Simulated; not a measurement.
# Simulated STM of Fe(100)-(2x1)-Au surface alloy, part 3 of 3

Aim: Tersoff-Hamann images and vacuum spectra of Fe(100)-(2x1)-Au surface alloy.

Plane-wave DFT, PBE, built-in PAW (the session's first sound run).

So far, work function, upper face (eV): step 2 (relaxation) 4.52.

## 3. Images and spectra (continued)

Level of this step: plane-wave DFT, PBE, built-in PAW; Tersoff-Hamann images.

Band density in the ca plane at fractional y = 0.000, with atoms of Fe and Au within 0.2 Å of it.

Values in Å⁻³, 8 rows by 16 columns, each cell a mean:
```
0.00 0.02 0.13 0.01 0.06 0.18 0.01 0.09 0.11 0.00 0.00 0.00 0.00 0.00 0.00 0.00
0.00 0.01 0.01 0.00 0.01 0.01 0.01 0.01 0.01 0.00 0.00 0.00 0.00 0.00 0.00 0.00
0.00 0.01 0.01 0.00 0.01 0.01 0.01 0.01 0.02 0.01 0.00 0.00 0.00 0.00 0.00 0.00
0.00 0.03 0.24 0.01 0.07 0.26 0.01 0.02 0.04 0.02 0.00 0.00 0.00 0.00 0.00 0.00
0.00 0.02 0.14 0.01 0.05 0.16 0.01 0.01 0.04 0.02 0.00 0.00 0.00 0.00 0.00 0.00
0.00 0.01 0.01 0.00 0.00 0.01 0.01 0.01 0.01 0.01 0.00 0.00 0.00 0.00 0.00 0.00
0.00 0.01 0.02 0.00 0.01 0.02 0.01 0.02 0.02 0.00 0.00 0.00 0.00 0.00 0.00 0.00
0.00 0.02 0.22 0.01 0.08 0.30 0.01 0.13 0.17 0.00 0.00 0.00 0.00 0.00 0.00 0.00
```
Columns run along c (16.0 Å, from fractional 0.27 to 0.97 of the cell), rows up along a (5.7 Å). Atoms in or near the plane, at fractional coordinates: Fe at (0.37, 0.00), Fe at (0.37, 0.50), Fe at (0.49, 0.00), Fe at (0.49, 0.50), Fe at (0.61, 0.00), Au at (0.63, 0.50).

By hand: a state at energy E under a flat barrier decays with κ = 0.512 √(barrier in eV) Å⁻¹. For the window at +0.05 V the mean barrier is 4.51 − (+0.03) = 4.49 eV, so κ = 1.09 Å⁻¹ for states at the zone centre; the fit gives 1.13 Å⁻¹. It is larger, as for states with momentum along the surface, which decay faster.

Over the biases and setpoints the corrugation runs from 0.084 to 0.62 Å.

## 4. A changed input

A run with a changed input: it repeats the earlier run that gave the images with kpoints.mp_grid.grid from [10, 20, 1] to [3, 5, 1]; its output block differs too.

Contents of input.yaml:

```yaml
crystal:
  lattice:
    - [5.74, 0.0, 0.0]
    - [0.0, 2.87, 0.0]
    - [0.0, 0.0, 23.104]
  atoms:
    - { symbol: Fe, position: [0.0, 0.0, 0.367901662], spin: 2.5 }
    - { symbol: Fe, position: [0.5, 0.0, 0.367901662], spin: 2.5 }
    - { symbol: Fe, position: [0.25, 0.5, 0.4300121191], spin: 2.5 }
    - { symbol: Fe, position: [0.75, 0.5, 0.4300121191], spin: 2.5 }
    - { symbol: Fe, position: [0.0, 0.0, 0.4915192695], spin: 2.5 }
    - { symbol: Fe, position: [0.5, 0.0, 0.491080337], spin: 2.5 }
    - { symbol: Fe, position: [0.2457548715, 0.5, 0.5542417914], spin: 2.5 }
    - { symbol: Fe, position: [0.7542451285, 0.5, 0.5542417914], spin: 2.5 }
    - { symbol: Fe, position: [0.0, 0.0, 0.6138767757], spin: 2.5 }
    - { symbol: Au, position: [0.5, 0.0, 0.6280779729] }
magnetization:
  spin_polarized: true
kpoints:
  mp_grid: { grid: [3, 5, 1] }
hamiltonian:
  xc: pbe
scf:
  occupations: { method: fermi_dirac, width: 0.05 }
  convergence: { dr2_threshold: 1.0e-09 }
  n_extra_bands: 22
efield:
  axis: 3
  dipole_correction: true
  ramp_position: 0.97
  ramp_width: 0.06
output:
  band_densities: [{ e_range: [-0.4, 0] }, { e_range: [0, 0.4] }]
  write_potential: true
  write_density: true
  volumetric_format: npy
```

Run with:

```console
$ dft run input.yaml --threads 4 --pin off --max-ram 6144MiB --backend cpu --events-out ev --progress --plain --runs-dir out
```

Numbers of over 12 decimals in the logs are rounded to 6 here.

The log of the run:

```text
[...]
Crystal: 10 atoms, lattice volume = 380.611 Å³
Basis set: ecut = 420 eV, 7447 PW (Γ)
Bands: 104, of which v1, the nominal top of the filled ones, is band 82 counted from 1 (81 counted from 0)
Symmetry: 4 space group operations
k-points: 6 of 15
[...]
Starting moments: Σ|m| = 22.5 μB on 9 of 10 sites
[...]
SCF iter   1: F=—  HF=-53468.131948 eV  |F-HF|=—  |Δ(HF+E_count)|=         —  Δρ=5.36e-2 (↑3.58e-2 ↓5.36e-2)  dr2=7.76e1  dr2_m=4.36e0  M=24.273 μB ∫|m|=24.524 μB  β_m=1.00  ethr=3.10e-3  p=-0.000 e·Å  D=-3.12e-7 V/Å  ΔV_dip=0.00 eV  dr2_dipole=7.42e0  V_vac-E_F(+/−)=6.68/6.68 eV  ⟨swp⟩=8.6  Hψ=6062  notcnv=0  defer=4
[...]
SCF iter  17: F=-53469.202431 eV  HF=-53469.202431 eV  |F-HF|=2.40e-10  |Δ(HF+E_count)|=  3.71e-10  Δρ=1.39e-7 (↑1.39e-7 ↓1.36e-7)  dr2=2.31e-10  dr2_m=9.77e-12  M=24.675 μB ∫|m|=25.670 μB  ethr=1.00e-12  p=-0.059 e·Å  D=-2.80e-2 V/Å  ΔV_dip=0.65 eV  dr2_dipole=5.27e-13  V_vac-E_F(+/−)=4.53/3.88 eV  ⟨swp⟩=11.7  Hψ=4996  notcnv=0
SCF 1 converged in 17 iterations: F = -53469.202431 eV  dr2 = 2.31e-10
[...]
SCF converged after 17 iterations
Magnetization: 24.6749 μB (93.8375 up, 69.1625 down)
Absolute magnetization: 25.6709 μB (∫|ρ↑−ρ↓|, with the PAW one-centre terms)
[...]
Per-site moments (μB) at R_I (Å): [(3.024369, 1.025266), (3.014666, 1.025266), (2.463518, 1.019563), (2.463518, 1.019563), (2.585598, 1.021957), (2.628110, 1.019563), (2.620607, 1.005981), (2.620607, 1.005981), (2.895689, 1.005981), (0.115039, 1.099071)]
Free energy (F): -53469.202431 eV
[...]
Internal energy: -53469.124492 eV  (E = F + TS)
E sigma→0 (E₀):  -53469.163461 eV
Entropy (-TS):   -0.077938 eV (-7.794 meV/atom)
Fermi energy:    3.185169 eV
Dipole field:    D = -0.027994 V/Å  (p = -0.058882 e·Å, saw-weighted, corrected)
Work function:   Φ+ = 4.5260 eV   Φ− = 3.8792 eV
[...]
--- Band table (eV; the first three rows and the last of 12) ---
  k-point 0 ↑: bands = [... 78 lower, 1.5016, 1.6644, 1.6821, 1.7193, 1.8221, 1.8532, 2.0382, 2.0572, ... 18 higher]
  k-point 1 ↑: bands = [... 78 lower, 1.6486, 1.6704, 1.7032, 1.8602, 1.8614, 1.9123, 2.0523, 2.0830, ... 18 higher]
  k-point 2 ↑: bands = [... 78 lower, 1.8085, 1.9518, 1.9945, 2.0082, 2.0503, 2.0703, 2.1285, 2.1468, ... 18 higher]
  k-point 5 ↓: bands = [... 78 lower, 4.4449, 4.5457, 4.6478, 4.7060, 4.7929, 4.9100, 4.9594, 5.0089, ... 18 higher]
--- Band densities, each state counted as filled ---
  window                                       electrons  max residual (eV)  cut levels
  e_range: [-0.4, 0]                 1.933333 + 2.133333             6.0e-6           0
  e_range: [0, 0.4]                  0.666667 + 3.866667             6.2e-6           0
```

Wall time 53 s (4 threads of Arm Neoverse V1, shared host); peak memory 1.3 GiB.

```
                                                     quantity  this run  earlier run  difference
                               work function, upper face (eV)     4.526        4.513       0.013
                               work function, lower face (eV)     3.879        3.819       0.060
                                dipole along the normal (e·Å)  -0.05888     -0.06317      0.0043
                                            total moment (μB)     24.67        24.19        0.49
                               decay constant at -0.4 V (Å⁻¹)     1.124        1.154      -0.029
               corrugation at -0.4 V, setpoint from 3.5 Å (Å)    0.3090       0.5598       -0.25
corrugation at -0.4 V, setpoint from 3.5 Å, polarised tip (Å)    0.2477       0.4558       -0.21
                               decay constant at +0.4 V (Å⁻¹)     1.131        1.091       0.040
               corrugation at +0.4 V, setpoint from 3.5 Å (Å)    0.5224       0.2839        0.24
```

What moves beyond 0.01 in its unit (for the dipole 0.5 % and 5e-5 e·Å, for corrugations under 0.1 Å a tenth of their size): corrugation at -0.4 V, setpoint from 3.5 Å (-0.251 Å), total moment (+0.487 μB), corrugation at +0.4 V, setpoint from 3.5 Å (+0.238 Å), corrugation at -0.4 V, setpoint from 3.5 Å, polarised tip (-0.208 Å) and dipole along the normal (+0.00429 e·Å), among others.

The change shows in the results, which are not taken further.

## 5. A changed input

An input spoilt on purpose, to show how the run answers: it repeats the earlier run that gave the images with efield.ramp_position from 0.97 to 0.467, and scf.max_iter set to 75; its output block differs too.

Edit input.yaml of step 4 so:

```diff
@@ -19,3 +19,3 @@
 kpoints:
-  mp_grid: { grid: [3, 5, 1] }
+  mp_grid: { grid: [10, 20, 1] }
 hamiltonian:
@@ -26,2 +26,3 @@
   n_extra_bands: 22
+  max_iter: 75
 efield:
@@ -29,3 +30,3 @@
   dipole_correction: true
-  ramp_position: 0.97
+  ramp_position: 0.467
   ramp_width: 0.06
```

The log of the run:

```text
Warning: the band count 104 (scf.n_extra_bands) hosts the net moment |M| = 22.5000 μB (N_el = 163) but caps the reachable moment at 2·n_bands − N_el = 45.0000 μB, below the 112 bands that the automatic rule leaves for it — a moment growing past the seed, or the majority channel's smearing tail, pins there with fewer empty majority states than that count leaves; raise or omit scf.n_extra_bands unless the cap is intended
scf.n_extra_bands = 22 over 82 filled bands (N_el = 163.0): the run solves 104 bands
Engine: dft, aarch64-unknown-linux-gnu
Pseudopotentials: kind: paw
Pseudopotential: Fe, paw, valence charge 16, recommended cutoff 420 eV (normal), Fe.paw
Pseudopotential: Au, paw, valence charge 19, recommended cutoff 420 eV (normal), Au.paw
Functional definition: PBE
  parameter kappa = 0.804
  parameter beta = 0.066725
  exchange = pbe_x(kappa = kappa, mu = beta*pi^2/3)
  correlation = pbe_c(beta = beta)
Crystal: 10 atoms, lattice volume = 380.611 Å³
Basis set: ecut = 420 eV, 7447 PW (Γ)
Bands: 104, of which v1, the nominal top of the filled ones, is band 82 counted from 1 (81 counted from 0)
Symmetry: 4 space group operations
k-points: 66 of 200
Non-local potential: Fe, projectors of the file, l = 0: 3, l = 1: 2, l = 2: 3, l = 3: 1
Non-local potential: Au, projectors of the file, l = 0: 3, l = 1: 2, l = 2: 2, l = 3: 1
PAW form: soft (Blöchl's): semilocal exchange-correlation on the pseudo side does not see the compensation charge
PAW one-centre angular grid: Fe, 590 points (default); XC on 64 Gauss nodes
PAW one-centre angular grid: Au, 590 points (default); XC on 64 Gauss nodes
Initial density: superposition of atomic densities (neutral atoms: chi_scale 0, normalization atom)
Starting moments: Σ|m| = 22.5 μB on 9 of 10 sites
Initial wavefunctions: pseudopotential atomic-orbital guess
Functional: x = pbe(κ = 0.804, μ = 0.219515), c = pbe(β = 0.066725)
Error: efield: ion 4 (Fe) at fractional coordinate 0.4915 along the field axis lies inside the sawtooth ramp with 2 of the planes that the density is read on at each end, [0.4545, 0.5395] — the ramp must sit in vacuum (an ion there feels the fictitious reversed slope); set or move the ramp (efield.ramp_position / ramp_width) or move the geometry
```

Run time: 0.53 s. Hardware: 4 threads; peak memory 1.9 GiB.

The program refused the input before any cycle.

The program's message: “Error: efield: ion 4 (Fe) at fractional coordinate 0.4915 along the field axis lies inside the sawtooth ramp with 2 of the planes that the density is read on at each end, [0.4545, 0.5395] — the ramp m …”

The fault put into the input: the ramp among the atoms.

## 6. Summary of results

```
work function                                                          : 4.51 eV
filled states, sample bias -0.05 V, setpoint the mean density at 3.5 Å : corrugation 0.62 Å, highest over Au
filled states, sample bias -0.4 V, setpoint the mean density at 3.5 Å  : corrugation 0.56 Å, highest over Au
filled states, sample bias -1.2 V, setpoint the mean density at 3.5 Å  : corrugation 0.40 Å, highest over Au
empty states, sample bias +0.05 V, setpoint the mean density at 3.5 Å  : corrugation 0.59 Å, highest over Au
empty states, sample bias +0.4 V, setpoint the mean density at 3.5 Å   : corrugation 0.28 Å, highest over Au
empty states, sample bias +1.2 V, setpoint the mean density at 3.5 Å   : corrugation 0.084 Å, highest over Au
```

**Reading.** The bright spots lie over Au in the filled states and over Au in the empty states, with corrugations from 0.084 to 0.62 Å. Between 3 and 5 Å the density falls as exp(−2κz) with κ from 1.04 to 1.19 Å⁻¹, so the current drops by a factor of 8.0 to 11 per ångström. A spin-polarised tip changes the corrugation; over all biases run the largest change is from 0.62 to 0.46 Å. Windows of 0.1 eV or less hold few states of the mesh, so their images are sensitive to sampling. The Tersoff-Hamann model takes an s-wave tip and leaves out forces between tip and sample. The in-plane cell was held at the value typed in, not relaxed. The magnetic order is the one reached from the typed start; other orders were not compared. Spin-orbit coupling is left out, which matters for the bands of elements this heavy.

[Logs are printed without paths, hosts, clocks, repeated set-up lines and the standing remarks that a program may print on its own settings, such as how far it seeks lower states.]

[Hosts, paths, dates, database ids (printed as entryN), source tags and the programs' standing remarks are cut or masked in the printed files.]
